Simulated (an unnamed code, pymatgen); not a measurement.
# What does TiBiRu₄ look like in a diffractometer?

Space group Cmmm (no. 65), a = 5.1771 Å, b = 8.5434 Å, c = 4.6276 Å.

```
site  atom    x       y    z
  2a    Bi    0       0    0
  4f    Ru  1/4     1/4  1/2
  4i    Ru  1/2  0.1745    0
  2c    Ti  1/2       0  1/2
```

The structure is made up (other elements in a known structure type) and was relaxed with DFT (PBE) in that symmetry; it need not be stable.

Predict the lines for X-rays of λ = 0.6887 Å, 2° to 35° (lines of intensity 1 or more), with no thermal factor.

```tsv
2θ (°)	d (Å)	I	hkl
8.535	4.6276	17.6	001
8.921	4.4276	4.5	110
9.247	4.2717	3.9	020
12.358	3.1992	31.5	111
12.597	3.1388	35.5	021
15.289	2.5886	11.9	200
15.865	2.4952	44.3	130
17.118	2.3138	60.8	002
17.535	2.2591	84.3	201
17.897	2.2138	28.2	220
18.041	2.1963	100.0	131
18.556	2.1359	17.2	040
19.334	2.0507	1.9	112
19.858	1.9971	9.5	221
20.456	1.9393	1.9	041
23.029	1.7251	7.9	202
23.421	1.6966	31.3	132
24.863	1.5996	22.5	222
25.036	1.5887	5.0	311
25.349	1.5694	14.2	042
25.638	1.5520	16.6	241
25.799	1.5425	1.2	003
25.993	1.5312	2.2	151
26.985	1.4759	10.4	330
27.348	1.4567	3.9	113
27.460	1.4508	4.7	023
27.990	1.4239	2.1	060
28.352	1.4061	27.3	331
29.313	1.3609	18.9	061
30.124	1.3251	17.9	203
30.431	1.3121	21.9	133
30.859	1.2943	11.0	400
31.577	1.2656	2.0	223
32.044	1.2476	18.9	260
32.075	1.2464	1.3	401
32.132	1.2443	12.2	332
32.993	1.2127	2.5	062
33.221	1.2046	2.2	261
33.451	1.1965	5.2	421
34.100	1.1744	1.0	351
34.633	1.1569	7.5	004
34.828	1.1506	3.4	171
```

The strongest lines are 131 at 18.04°, 201 at 17.54° and 002 at 17.12°. Calculated with pymatgen: kinematic powder X-ray diffraction, neutral independent atoms without anomalous dispersion, Lorentz-polarisation factor of an unpolarised beam without monochromator.

Intensity goes as |F|² × multiplicity × Lorentz-polarisation factor, with F = Σ f exp(−B s²) × Σ exp 2πi(hx + ky + lz) over the elements, s = sin θ/λ (f in electrons):

| hkl | s (Å⁻¹) | Bi: f·T × phase sum | Ru: f·T × phase sum | Ti: f·T × phase sum | abs F | m | LP | I |
| --- | --- | --- | --- | --- | --- | --- | --- | --- |
| 131 | 0.228 | 67.99 × (2.00) | 33.54 × (3.96) | 15.19 × (2.00) | 299.0 | 8 | 78.4 | 100.0 |
| 020 | 0.117 | 77.08 × (2.00) | 39.79 × (-6.33) | 18.79 × (2.00) | 60.1 | 2 | 304.8 | 3.9 |
| 200 | 0.193 | 70.80 × (2.00) | 35.34 × (0.00) | 16.26 × (2.00) | 174.1 | 2 | 110.1 | 11.9 |

For 131, |F| is 69 % of what all atoms in phase would give; for 020 it is 12 %.

Run times and hardware (TiBiRu4), all on 4 threads of Intel Xeon Platinum 8488C (Sapphire Rapids), shared host:

| program | run | level | atoms | k-mesh | cutoff | wall time |
| --- | --- | --- | --- | --- | --- | --- |
| pymatgen | X-ray powder pattern | – | – | – | – | 1.6 s |
| unnamed code | cell relaxation | PBE | 6 | 6×6×6 | 420 eV | 40 s |

[Logs are printed without paths, hosts, clocks, repeated set-up lines and the standing remarks that a program may print on its own settings, such as how far it seeks lower states.]

[A formula made up here can match a known compound.]
